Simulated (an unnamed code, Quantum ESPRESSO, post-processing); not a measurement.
Computed results, one entry a study.

vacuum gap of 4.0 Å between two Li(100) faces: ballistic transmission. The cell holds 16 atoms: 16 Li. Its edges and angles: a = 3.440 Å, b = 3.440 Å, c = 29.800 Å, α = 90.0°, β = 90.0°, γ = 90.0°. It derives from Li. Regions: left lead, 8 atoms (8 Li); right lead, 8 atoms (8 Li). The structure is stacked along c, and the current runs across the ab planes. The calculation used plane-wave DFT, LDA, GBRV ultrasoft pseudopotentials (and 2 further levels or steps) in Quantum ESPRESSO 7.5, the unnamed code and post-processing, with cutoff 40 Ry, smearing, Marzari-Vanderbilt smearing, smearing width 0.01 Ry, SCF threshold 1.00e-7 Ry, gbrv-lda-1.5 potentials, 7×7×1 k-mesh in one of its runs. The conductance by pwcond, in doubt is 0.457 G₀ and the conductance by the unnamed code is 0.464 G₀. pwcond (LDA, GBRV ultrasoft) gives 0.457 G₀ and the unnamed code (PAW) 0.464 G₀ a cell at the Fermi level; the pwcond value is in doubt, since it shows channel counts that differ from the second code's on over 12 % of the mesh's weight. No independent third code was run. The geometry is as built, not relaxed, and the leads are short.

Measured cost of this study's runs, whether or not they are used above (LDA, Li, 16 atoms), on shared hosts:

| program | run | k-mesh | cutoff | hardware | wall time |
| --- | --- | --- | --- | --- | --- |
| unnamed code | SCF and transmission | 7×7×1 | 420 eV | 2 threads of Arm Neoverse N1 | 70 s |

Each time is that of one step. Some steps read the files of earlier runs, which need not all be listed here.

[Hosts, paths, dates, database ids (printed as entryN), source tags and the programs' standing remarks are cut or masked in the printed files.]

[Maps of the electrostatic potential energy from the unnamed code leave out the sawtooth potential of an applied field or a dipole correction, so their vacuum need not be flat; planar profiles and work functions include it.]
